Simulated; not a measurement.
# Molecular dynamics of random rock-salt alloy of CaS and PbS (64 atoms)

How do the atoms of random rock-salt alloy of CaS and PbS (64 atoms) move, and what local order do they keep?

Program: an electronic-structure code. Level of theory: Kohn-Sham DFT, PBE, PAW (set soft_2), plane waves. Results are calculated unless marked as measured.

### 1. Set-up

The cell holds 64 atoms: 20 Pb, 32 S and 12 Ca. Its edges and angles: a = 11.688 Å, b = 11.688 Å, c = 11.688 Å, α = 90.0°, β = 90.0°, γ = 90.0°. It derives from CaS (rock-salt) and PbS, repeated 2×2×2. Rock-salt CaS, 2 x 2 x 2 conventional cells, 20 of 32 Ca sites given to Pb at random (x = 0.625), lattice by Vegard's rule (a = 5.844 Å); not relaxed, displaced by a Gaussian of 0.02 Å.

Before any run, some limits are plain. The host structure and its lattice constant were typed by rule, without a check against the phase diagram. Only the Γ point is sampled, in a cell whose shortest periodic width is 12 Å. The levels lack spin–orbit coupling, which is large for the heavy elements here.

### 2. Dynamics at 300 K

A Langevin thermostat couples each atom to a heat bath, at the price of damped dynamics. The time step is 2.0 fs.

input.yaml

```yaml
crystal:
  lattice:
    - [11.6876, 0.0, 0.0]
    - [0.0, 11.6876, 0.0]
    - [0.0, 0.0, 11.6876]
  atoms:
    - { symbol: Pb, position: [0.00094, 0.0045, 0.00048] }
    - { symbol: S, position: [0.25056, 0.00284, 0.99926] }
    - { symbol: Pb, position: [0.99971, 0.25121, 0.24904] }
    - { symbol: S, position: [0.25227, 0.24834, 0.24745] }
    - { symbol: Ca, position: [0.24919, 0.999, 0.25238] }
    - { symbol: S, position: [0.99996, 0.99994, 0.24786] }
    - { symbol: Ca, position: [0.24807, 0.24857, 0.00026] }
    - { symbol: S, position: [0.00119, 0.2489, 0.00081] }
    - { symbol: Pb, position: [0.00225, 0.00012, 0.49936] }
    - { symbol: S, position: [0.24725, 0.99752, 0.4976] }
    - { symbol: Ca, position: [0.99842, 0.24934, 0.75013] }
    - { symbol: S, position: [0.24647, 0.24995, 0.74903] }
    - { symbol: Ca, position: [0.25041, 0.00163, 0.74653] }
    - { symbol: S, position: [0.99889, 0.99974, 0.74991] }
    - { symbol: Pb, position: [0.25169, 0.25071, 0.50043] }
    - { symbol: S, position: [0.00102, 0.25008, 0.5012] }
    - { symbol: Pb, position: [0.00041, 0.49689, 0.00128] }
    - { symbol: S, position: [0.24846, 0.50142, 0.99704] }
    - { symbol: Pb, position: [0.99693, 0.7482, 0.25051] }
    - { symbol: S, position: [0.25244, 0.74837, 0.25107] }
    - { symbol: Ca, position: [0.24896, 0.49909, 0.25161] }
    - { symbol: S, position: [0.00381, 0.49951, 0.25178] }
    - { symbol: Pb, position: [0.25042, 0.75162, 0.99925] }
    - { symbol: S, position: [0.99944, 0.75397, 0.00067] }
    - { symbol: Pb, position: [0.99781, 0.49968, 0.49698] }
    - { symbol: S, position: [0.25468, 0.49899, 0.50016] }
    - { symbol: Pb, position: [0.99895, 0.74961, 0.75227] }
    - { symbol: S, position: [0.24694, 0.75097, 0.74951] }
    - { symbol: Pb, position: [0.25064, 0.49865, 0.75006] }
    - { symbol: S, position: [0.99836, 0.49719, 0.7482] }
    - { symbol: Ca, position: [0.25008, 0.75085, 0.49928] }
    - { symbol: S, position: [0.9998, 0.75026, 0.50004] }
    - { symbol: Ca, position: [0.50172, 0.00123, 0.99954] }
    - { symbol: S, position: [0.74808, 0.9988, 0.99984] }
    - { symbol: Pb, position: [0.49902, 0.24825, 0.25105] }
    - { symbol: S, position: [0.74997, 0.25114, 0.24883] }
    - { symbol: Pb, position: [0.74792, 0.0006, 0.25096] }
    - { symbol: S, position: [0.50004, 0.001, 0.2482] }
    - { symbol: Pb, position: [0.74863, 0.2499, 0.00122] }
    - { symbol: S, position: [0.49839, 0.25107, 0.00209] }
    - { symbol: Ca, position: [0.50017, 0.99893, 0.49742] }
    - { symbol: S, position: [0.75147, 0.99788, 0.5009] }
    - { symbol: Pb, position: [0.49897, 0.24865, 0.75125] }
    - { symbol: S, position: [0.75258, 0.25096, 0.75197] }
    - { symbol: Pb, position: [0.74824, 0.0007, 0.75105] }
    - { symbol: S, position: [0.50029, 0.00047, 0.74829] }
    - { symbol: Ca, position: [0.74794, 0.25115, 0.49954] }
    - { symbol: S, position: [0.49788, 0.25044, 0.49882] }
    - { symbol: Ca, position: [0.50129, 0.49793, 0.99863] }
    - { symbol: S, position: [0.75092, 0.4999, 0.00086] }
    - { symbol: Pb, position: [0.5013, 0.75021, 0.25208] }
    - { symbol: S, position: [0.74852, 0.74965, 0.24862] }
    - { symbol: Pb, position: [0.74817, 0.49693, 0.24976] }
    - { symbol: S, position: [0.49622, 0.50331, 0.24816] }
    - { symbol: Ca, position: [0.7537, 0.74831, 0.00294] }
    - { symbol: S, position: [0.49887, 0.75057, 0.00214] }
    - { symbol: Pb, position: [0.49972, 0.50082, 0.50087] }
    - { symbol: S, position: [0.75201, 0.49924, 0.49937] }
    - { symbol: Ca, position: [0.50232, 0.7497, 0.74989] }
    - { symbol: S, position: [0.75099, 0.74826, 0.7494] }
    - { symbol: Pb, position: [0.75249, 0.49989, 0.74782] }
    - { symbol: S, position: [0.50093, 0.5006, 0.74791] }
    - { symbol: Pb, position: [0.74895, 0.75222, 0.49997] }
    - { symbol: S, position: [0.50123, 0.74735, 0.50004] }
kpoints:
  mp_grid: { grid: [1, 1, 1] }
hamiltonian:
  xc: pbe
scf:
  occupations: { method: gaussian, width: 0.05 }
output:
  forces: true
  stress: true
md:
  timestep: 2.0
  n_steps: 90
  ensemble: nvt_langevin
  temperature: 300
  initial_velocities: maxwell_boltzmann
  seed: 243
```

Launch:

```
dft run input.yaml --threads 4 --pin off --max-ram 8192MiB --backend cpu --events-out ev --progress --plain --runs-dir out
```

Numbers of over 12 decimals in the logs are rounded to 6 here.

What it wrote:

```text
Warning: md: disabling space-group detection — thermal motion breaks the input geometry's symmetry, so no spatial operation reduces the k-mesh or symmetrises the density; time reversal is kept, so that k and −k are solved as one point where they differ and the mesh holds both, and exact exchange and, on two spinor components, a DFT+U term hold to it where the run has them: [...]
Warning: output.stress: scf.convergence.dr2_threshold = 6.4e-8 eV (the default of an md: trajectory) is looser than the 6.4e-9 eV advised for a printed stress (1e-10 eV for each atom of the cell: 64). What an SCF threshold leaves in a stress goes as its square root, and in the free energy as the threshold itself, and one threshold admits the most on a small cell: [...]
Engine: dft, x86_64-unknown-linux-gnu
Pseudopotentials: kind: paw
Pseudopotential: Pb, paw, valence charge 14, recommended cutoff 420 eV (normal), Pb.paw
Pseudopotential: S, paw, valence charge 6, recommended cutoff 420 eV (normal), S.paw
Pseudopotential: Ca, paw, valence charge 10, recommended cutoff 420 eV (normal), Ca.paw
[... 5 lines on functional and potentials left out ...]
Crystal: 64 atoms, lattice volume = 1596.526 Å³
Basis set: ecut = 420 eV, 31343 PW (Γ), exchange–correlation on 160×160×160 points (8 copies of the dense FFT grid, shifted against one another)
Bands: 360, of which v1, the nominal top of the filled ones, is band 296 counted from 1 (295 counted from 0)
Symmetry: 1 space group operations
k-points: 1
[... 7 lines on functional and potentials left out ...]
Initial density: superposition of atomic densities (neutral atoms: chi_scale 0, normalization atom), corrected by the library's trained network
Initial wavefunctions: pseudopotential atomic-orbital guess
Functional: x = pbe(κ = 0.804, μ = 0.219515), c = pbe(β = 0.066725)
SCF iter   1: F=—  HF=-288863.775404 eV  |F-HF|=—  |Δ(HF+E_count)|=         —  Δρ=5.37e-3  dr2=5.77e-1  ethr=1.77e-3  ⟨swp⟩=10.0  Hψ=1898  notcnv=0  defer=27
preconditioner: auto → Resta (q_TF=auto, 2.313 Å⁻¹)  ε∞=3.4  [insulator: Δε(μ)=1.194 eV  Ē_g=14.414 eV  σ=0.050 eV  W_gap=1.00  n_scr=340 (ndim 8)  ℏωp=22.1 eV  f_vac=0.000  D(μ)=0.00/eV (n_scr^D=0)  ε∞_Penn≈3.4]
SCF iter   2: F=—  HF=-288863.672318 eV  |F-HF|=—  |Δ(HF+E_count)|=   1.03e-1  Δρ=2.71e-3  dr2=1.16e-1  ethr=9.75e-5  ⟨swp⟩=2.0  Hψ=441  notcnv=0  defer=52
SCF iter   3: F=—  HF=-288863.654772 eV  |F-HF|=—  |Δ(HF+E_count)|=   1.75e-2  Δρ=7.62e-4  dr2=1.45e-2  ethr=1.96e-5  ⟨swp⟩=2.0  Hψ=399  notcnv=0  defer=52
SCF iter   4: F=—  HF=-288863.653513 eV  |F-HF|=—  |Δ(HF+E_count)|=   1.26e-3  Δρ=1.63e-4  dr2=7.40e-4  ethr=2.45e-6  ⟨swp⟩=2.0  Hψ=416  notcnv=0  defer=52
SCF iter   5: F=—  HF=-288863.653657 eV  |F-HF|=—  |Δ(HF+E_count)|=   1.44e-4  Δρ=6.36e-5  dr2=7.30e-5  ethr=1.25e-7  ⟨swp⟩=2.0  Hψ=447  notcnv=0  defer=52
SCF iter   6: F=—  HF=-288863.656497 eV  |F-HF|=—  |Δ(HF+E_count)|=   2.84e-3  Δρ=1.64e-5  dr2=8.42e-6  ethr=1.23e-8  ⟨swp⟩=2.0  Hψ=595  notcnv=0  defer=52
SCF iter   7: F=—  HF=-288863.656431 eV  |F-HF|=—  |Δ(HF+E_count)|=   6.58e-5  Δρ=5.84e-6  dr2=8.58e-7  ethr=1.42e-9  ⟨swp⟩=2.0  Hψ=476  notcnv=0  defer=60
SCF iter   8: F=—  HF=-288863.656432 eV  |F-HF|=—  |Δ(HF+E_count)|=   6.28e-7  Δρ=2.10e-6  dr2=1.76e-7  ethr=1.45e-10  ⟨swp⟩=2.0  Hψ=578  notcnv=0  defer=60
SCF iter   9: F=-288863.656432 eV  HF=-288863.656432 eV  |F-HF|=9.31e-10  |Δ(HF+E_count)|=   4.30e-8  Δρ=5.96e-7  dr2=1.22e-8  ethr=1.08e-11  ⟨swp⟩=4.0  Hψ=1044  notcnv=0
SCF 1 converged in 9 iterations: F = -288863.656432 eV  dr2 = 1.22e-8
  greatest PAW one-centre occupation: 0.995 electrons in one spin orbital (limit 2), on the Ca atom at site 10 (counted from 0), in its partial waves of l = 0
md step     0: t =     0.00 fs  T =   295.3 K  F+E_penalty+E_count = -288863.65643186 eV  E_kin = 2.443014 eV  P_inst = 3.2459 GPa  (9 SCF iters)
[... from here on, the SCF cycles and remarks between the steps are left out ...]
md step     1: t =     2.00 fs  T =   297.6 K  F+E_penalty+E_count = -288863.64324013 eV  E_kin = 2.461716 eV  P_inst = 3.2508 GPa  (7 SCF iters)
md step     2: t =     4.00 fs  T =   293.9 K  F+E_penalty+E_count = -288863.62551261 eV  E_kin = 2.431544 eV  P_inst = 3.2537 GPa  (7 SCF iters)
md step     3: t =     6.00 fs  T =   290.3 K  F+E_penalty+E_count = -288863.60838470 eV  E_kin = 2.401681 eV  P_inst = 3.2567 GPa  (7 SCF iters)
md step     4: t =     8.00 fs  T =   277.7 K  F+E_penalty+E_count = -288863.59656416 eV  E_kin = 2.297188 eV  P_inst = 3.2533 GPa  (7 SCF iters)
md step     5: t =    10.00 fs  T =   273.9 K  F+E_penalty+E_count = -288863.58981516 eV  E_kin = 2.266185 eV  P_inst = 3.2529 GPa  (5 SCF iters)
md step     6: t =    12.00 fs  T =   293.8 K  F+E_penalty+E_count = -288863.58451041 eV  E_kin = 2.430657 eV  P_inst = 3.2647 GPa  (5 SCF iters)
md step     7: t =    14.00 fs  T =   294.4 K  F+E_penalty+E_count = -288863.57993932 eV  E_kin = 2.435194 eV  P_inst = 3.2650 GPa  (5 SCF iters)
md step     8: t =    16.00 fs  T =   285.6 K  F+E_penalty+E_count = -288863.58088948 eV  E_kin = 2.362310 eV  P_inst = 3.2581 GPa  (5 SCF iters)
md step     9: t =    18.00 fs  T =   286.2 K  F+E_penalty+E_count = -288863.58488989 eV  E_kin = 2.367905 eV  P_inst = 3.2551 GPa  (5 SCF iters)
md step    10: t =    20.00 fs  T =   290.6 K  F+E_penalty+E_count = -288863.58584695 eV  E_kin = 2.403629 eV  P_inst = 3.2539 GPa  (7 SCF iters)
md step    11: t =    22.00 fs  T =   298.4 K  F+E_penalty+E_count = -288863.58418625 eV  E_kin = 2.468513 eV  P_inst = 3.2540 GPa  (5 SCF iters)
md step    12: t =    24.00 fs  T =   290.1 K  F+E_penalty+E_count = -288863.57704734 eV  E_kin = 2.399980 eV  P_inst = 3.2452 GPa  (5 SCF iters)
md step    13: t =    26.00 fs  T =   299.6 K  F+E_penalty+E_count = -288863.56473633 eV  E_kin = 2.478222 eV  P_inst = 3.2459 GPa  (5 SCF iters)
md step    14: t =    28.00 fs  T =   295.7 K  F+E_penalty+E_count = -288863.54725685 eV  E_kin = 2.446609 eV  P_inst = 3.2391 GPa  (5 SCF iters)
md step    15: t =    30.00 fs  T =   304.7 K  F+E_penalty+E_count = -288863.52492265 eV  E_kin = 2.520805 eV  P_inst = 3.2398 GPa  (5 SCF iters)
md step    16: t =    32.00 fs  T =   305.7 K  F+E_penalty+E_count = -288863.49681956 eV  E_kin = 2.528609 eV  P_inst = 3.2362 GPa  (5 SCF iters)
md step    17: t =    34.00 fs  T =   315.3 K  F+E_penalty+E_count = -288863.45892642 eV  E_kin = 2.608217 eV  P_inst = 3.2383 GPa  (5 SCF iters)
md step    18: t =    36.00 fs  T =   309.8 K  F+E_penalty+E_count = -288863.40980359 eV  E_kin = 2.563022 eV  P_inst = 3.2336 GPa  (5 SCF iters)
md step    19: t =    38.00 fs  T =   306.4 K  F+E_penalty+E_count = -288863.35062998 eV  E_kin = 2.535025 eV  P_inst = 3.2313 GPa  (5 SCF iters)
md step    20: t =    40.00 fs  T =   297.1 K  F+E_penalty+E_count = -288863.28882494 eV  E_kin = 2.457926 eV  P_inst = 3.2250 GPa  (7 SCF iters)
md step    21: t =    42.00 fs  T =   297.8 K  F+E_penalty+E_count = -288863.22723061 eV  E_kin = 2.463826 eV  P_inst = 3.2229 GPa  (5 SCF iters)
md step    22: t =    44.00 fs  T =   298.6 K  F+E_penalty+E_count = -288863.16402787 eV  E_kin = 2.470606 eV  P_inst = 3.2201 GPa  (5 SCF iters)
md step    23: t =    46.00 fs  T =   296.2 K  F+E_penalty+E_count = -288863.09939767 eV  E_kin = 2.450716 eV  P_inst = 3.2161 GPa  (5 SCF iters)
[...]
md step    83: t =   166.00 fs  T =   318.6 K  F+E_penalty+E_count = -288862.97502831 eV  E_kin = 2.635846 eV  P_inst = 3.5947 GPa  (5 SCF iters)
md step    84: t =   168.00 fs  T =   295.8 K  F+E_penalty+E_count = -288862.95446295 eV  E_kin = 2.446898 eV  P_inst = 3.5882 GPa  (5 SCF iters)
md step    85: t =   170.00 fs  T =   291.1 K  F+E_penalty+E_count = -288862.93175057 eV  E_kin = 2.408089 eV  P_inst = 3.5920 GPa  (5 SCF iters)
md step    86: t =   172.00 fs  T =   281.6 K  F+E_penalty+E_count = -288862.90855044 eV  E_kin = 2.329175 eV  P_inst = 3.5926 GPa  (5 SCF iters)
md step    87: t =   174.00 fs  T =   280.8 K  F+E_penalty+E_count = -288862.88247305 eV  E_kin = 2.323027 eV  P_inst = 3.5966 GPa  (5 SCF iters)
md step    88: t =   176.00 fs  T =   284.3 K  F+E_penalty+E_count = -288862.85059506 eV  E_kin = 2.351915 eV  P_inst = 3.6014 GPa  (5 SCF iters)
md step    89: t =   178.00 fs  T =   283.6 K  F+E_penalty+E_count = -288862.81902164 eV  E_kin = 2.346174 eV  P_inst = 3.6027 GPa  (5 SCF iters)
md step    90: t =   180.00 fs  T =   270.3 K  F+E_penalty+E_count = -288862.79491936 eV  E_kin = 2.236195 eV  P_inst = 3.5943 GPa  (7 SCF iters)
SCF converged after 7 iterations
Free energy (F): -288862.794919 eV
Harris-Foulkes:  -288862.794919 eV  (|F-HF|=6.69e-9)
Internal energy: -288862.794919 eV  (E = F + TS)
E sigma→0 (E₀):  -288862.794919 eV
Fermi energy:    8.424438 eV
--- Per-component energies (eV) ---
  E_band       = -2720.232930
  E_kinetic    = 12541.895666
  E_local      = -34959.800148  (includes V_loc(G=0)·N_el)
  E_nonlocal   = 8671.962048
  E_hartree    = 13055.679308
  E_xc         = -9216.550060
  E_vxc        = -7556.800433  (∫ρ·V_xc dr)
  E_paw        = -237564.816636  (= ΣΔE_a)
  E_vpaw       = -7528.849631  (= ΣTr[D̂ρ^β])
  E_aug_tail   = 0.000946  (compensation charges beyond the density's cutoff)
  E_ewald      = -41391.166043
  E_smearing   = -0.000000  (= −TS)
  E_closure    = -0.000000  (closes the sum)
  Σ components = -288862.794919   (vs F -288862.794919, Δ=0.00e0)
--- Forces (eV/Å), atoms counted from 1 ---
  atom   1  Pb     0.26786490    -0.19518901     0.16911030
  atom   2  S      0.20551248    -0.69427628    -0.51690080
  atom   3  Pb    -0.29392522    -0.34321391     0.67063926
  atom   4  S     -0.72905610    -0.35465317     0.32797352
  atom   5  Ca     0.52438114    -0.10450504     0.44012296
  atom   6  S     -0.19168030     0.38431150    -0.00312516
  atom   7  Ca     0.40085299     0.89309314     0.07248325
  atom   8  S     -0.28582029     0.06332716     0.13754386
  atom   9  Pb    -0.16318852     0.20584766    -0.33777618
  atom  10  S      0.52605173     0.12623443     0.00698473
  atom  11  Ca    -0.16526493    -0.18293580    -0.68289528
  atom  12  S      0.32846912     0.39389637     0.26375296
  atom  13  Ca     0.46674288     0.17676632     0.00007938
  atom  14  S     -0.02596645     0.11520938     0.54817314
[...]
atom  63  Pb    -0.02585422     0.29522703     0.48142271
  atom  64  S      0.44113131    -0.08193894     0.14886828
  max |Σ_I F_I| component: 8.88e-5 eV/Å
--- Stress (GPa, compression-positive) ---
        2.575897      -0.066553      -0.005844
       -0.066553       4.096488       0.004603
       -0.005844       0.004603       3.661770
  P = ⅓ Tr σ = 3.4447 GPa (34.447 kbar)
--- MD trajectory: 90 steps, t = 0.0 → 180.0 fs ---
  final state: T = 270.3 K   F+E_penalty+E_count = -288862.79491936 eV   E_kin = 2.236195 eV
```

The job ended after 19 min (4 threads of Intel Xeon Platinum 8375C at 2.90GHz (Ice Lake), shared host; peak memory 2.1 GiB; 59 min of CPU time).

The column dr2 measures how far the density is from self-consistency, as an energy; F and HF (Harris–Foulkes) agree once it is small.

The program notes that the SCF threshold is loose for the stress and it switched symmetry off.

The trajectory, sampled:

| time (fs) | T (K) | potential (meV/atom) |
| --- | --- | --- |
| 0.0 | 295 | 0.0 |
| 12.0 | 294 | 1.1 |
| 24.0 | 290 | 1.2 |
| 36.0 | 310 | 3.9 |
| 48.0 | 279 | 9.7 |
| 60.0 | 266 | 14.2 |
| 72.0 | 234 | 15.0 |
| 84.0 | 285 | 11.2 |
| 96.0 | 288 | 6.9 |
| 108.0 | 312 | 5.5 |
| 120.0 | 274 | 8.4 |
| 132.0 | 253 | 12.5 |
| 144.0 | 287 | 12.7 |
| 156.0 | 312 | 10.6 |
| 168.0 | 296 | 11.0 |
| 180.0 | 270 | 13.5 |

Mean square displacement from the first frame to the last: Pb 0.034 Å², S 0.067 Å², Ca 0.041 Å².

Mean square displacement against time lag:

| time lag (fs) | Ca (Å²) | Pb (Å²) | S (Å²) |
| --- | --- | --- | --- |
| 2.0 | 6.1e-5 | 1.3e-5 | 9.6e-5 |
| 4.0 | 2.4e-4 | 5.1e-5 | 3.8e-4 |
| 8.0 | 9.6e-4 | 2.0e-4 | 0.00150 |
| 12.0 | 0.00210 | 4.5e-4 | 0.00331 |
| 16.0 | 0.00364 | 7.8e-4 | 0.00573 |
| 20.0 | 0.00553 | 0.00121 | 0.00869 |
| 24.0 | 0.00770 | 0.00171 | 0.0121 |
| 26.0 | 0.00888 | 0.00200 | 0.0139 |
| 30.0 | 0.0114 | 0.00261 | 0.0178 |
| 34.0 | 0.0140 | 0.00330 | 0.0220 |
| 38.0 | 0.0168 | 0.00405 | 0.0262 |
| 42.0 | 0.0195 | 0.00486 | 0.0304 |
| 46.0 | 0.0223 | 0.00572 | 0.0345 |
| 48.0 | 0.0237 | 0.00616 | 0.0366 |
| 52.0 | 0.0264 | 0.00709 | 0.0405 |
| 56.0 | 0.0289 | 0.00805 | 0.0442 |
| 60.0 | 0.0314 | 0.00904 | 0.0476 |
| 64.0 | 0.0337 | 0.0101 | 0.0507 |
| 68.0 | 0.0359 | 0.0111 | 0.0535 |
| 70.0 | 0.0369 | 0.0117 | 0.0548 |
| 74.0 | 0.0388 | 0.0128 | 0.0570 |
| 78.0 | 0.0405 | 0.0139 | 0.0588 |
| 82.0 | 0.0419 | 0.0150 | 0.0602 |
| 86.0 | 0.0432 | 0.0161 | 0.0613 |
| 90.0 | 0.0443 | 0.0173 | 0.0620 |

Over the second half of 180 fs the temperature averages 285 K with swings of 23 K r.m.s. From first frame to last S has the largest mean square displacement, 0.067 Å² at the end; the farthest move is 0.49 Å. The run spans 0.18 ps, too short for its means to be equilibrium values.

### 3. Structure statistics late in the run

The g(r) is a mean over the second half; what follows it is taken at the last frame.

Density 5.88 g/cm³, 24.95 Å³ an atom.

Mean of 17 frames. Pair distribution functions g(r), in bins of 0.2 Å:

| r (Å) | total | S-S | S-Pb | S-Ca | Pb-Pb | Pb-Ca | Ca-Ca |
| --- | --- | --- | --- | --- | --- | --- | --- |
| 2.60 | 0.37 | 0.00 | 0.30 | 1.44 | 0.00 | 0.00 | 0.00 |
| 2.80 | 3.00 | 0.00 | 4.62 | 8.32 | 0.00 | 0.00 | 0.00 |
| 3.00 | 2.84 | 0.00 | 6.38 | 4.55 | 0.00 | 0.00 | 0.00 |
| 3.20 | 0.69 | 0.00 | 2.04 | 0.27 | 0.00 | 0.00 | 0.00 |
| 3.40 | 0.07 | 0.01 | 0.23 | 0.00 | 0.00 | 0.00 | 0.00 |
| 3.60 | 0.05 | 0.19 | 0.02 | 0.00 | 0.00 | 0.00 | 0.00 |
| 3.80 | 0.49 | 1.52 | 0.00 | 0.00 | 0.09 | 0.59 | 0.88 |
| 4.00 | 2.60 | 4.96 | 0.00 | 0.00 | 5.96 | 4.90 | 5.96 |
| 4.20 | 2.85 | 4.75 | 0.00 | 0.00 | 6.65 | 6.82 | 6.30 |
| 4.40 | 0.86 | 2.04 | 0.03 | 0.00 | 1.04 | 1.86 | 0.57 |
| 4.60 | 0.19 | 0.54 | 0.15 | 0.05 | 0.04 | 0.00 | 0.00 |
| 4.80 | 0.53 | 0.00 | 0.98 | 1.21 | 0.00 | 0.00 | 0.00 |
| 5.00 | 1.31 | 0.00 | 2.62 | 2.67 | 0.00 | 0.00 | 0.00 |
| 5.20 | 0.90 | 0.00 | 1.84 | 1.73 | 0.00 | 0.00 | 0.00 |
| 5.40 | 0.29 | 0.10 | 0.56 | 0.47 | 0.00 | 0.00 | 0.00 |
| 5.60 | 0.29 | 0.57 | 0.03 | 0.10 | 0.43 | 0.63 | 0.10 |
| 5.80 | 0.85 | 1.50 | 0.00 | 0.00 | 1.53 | 2.42 | 1.35 |
| 6.00 | 0.57 | 1.11 | 0.07 | 0.08 | 0.99 | 1.18 | 0.62 |
| 6.20 | 0.54 | 0.20 | 1.07 | 0.75 | 0.02 | 0.12 | 0.00 |
| 6.40 | 1.94 | 0.01 | 3.91 | 3.83 | 0.00 | 0.00 | 0.00 |
| 6.60 | 2.25 | 0.10 | 4.42 | 4.48 | 0.00 | 0.02 | 0.00 |
| 6.80 | 1.11 | 0.82 | 1.51 | 1.80 | 0.38 | 0.36 | 0.39 |
| 7.00 | 1.46 | 2.79 | 0.20 | 0.19 | 2.66 | 2.61 | 3.13 |
| 7.20 | 2.08 | 3.47 | 0.00 | 0.01 | 5.03 | 4.74 | 4.55 |
| 7.40 | 0.78 | 1.79 | 0.00 | 0.00 | 1.18 | 1.49 | 1.15 |
| 7.60 | 0.10 | 0.32 | 0.00 | 0.00 | 0.07 | 0.08 | 0.11 |
| 7.80 | 0.02 | 0.09 | 0.00 | 0.00 | 0.01 | 0.01 | 0.00 |

Bonds by pair of elements; cutoffs follow the first minimum of g(r), held within bounds set by covalent radii, and pairs that aren't listed don't count as bonded:

| pair A-B | cutoff (Å) | bonds | mean length (Å) | spread (Å) | shortest (Å) | B about A | A about B |
| --- | --- | --- | --- | --- | --- | --- | --- |
| S-Pb | 3.64 | 120 | 2.98 | 0.163 | 2.65 | 3.75 | 6 |
| S-Ca | 3.52 | 72 | 2.85 | 0.126 | 2.62 | 2.25 | 6 |

How many atoms have how many bonded neighbours:

| element | mean | 6 |
| --- | --- | --- |
| Ca | 6 | 12 |
| Pb | 6 | 20 |
| S | 6 | 32 |

Bond angles (no mean is given where the spread exceeds 20°):

| angle | count | mean (°) | spread (°) |
| --- | --- | --- | --- |
| S-Pb-S | 300 | - | - |
| Ca-S-Pb | 240 | - | - |
| S-Ca-S | 180 | - | - |
| Pb-S-Pb | 180 | - | - |
| Ca-S-Ca | 60 | - | - |

For some of the pairs, g(r) has its first main peak near 4.08 Å (S-S), 2.93 Å (S-Pb), 2.87 Å (S-Ca), 4.11 Å (Pb-Pb), 4.10 Å (Pb-Ca) and 4.10 Å (Ca-Ca). With the cutoffs above, all Ca atoms have 6, all Pb atoms have 6 and all S atoms have 6 bonded neighbours.

(Continued in part 2 of 2.)

[Logs are printed without paths, hosts, clocks, repeated set-up lines and the standing remarks that a program may print on its own settings, such as how far it seeks lower states.]

[Hosts, paths, dates, database ids (printed as entryN), source tags and the programs' standing remarks are cut or masked in the printed files.]
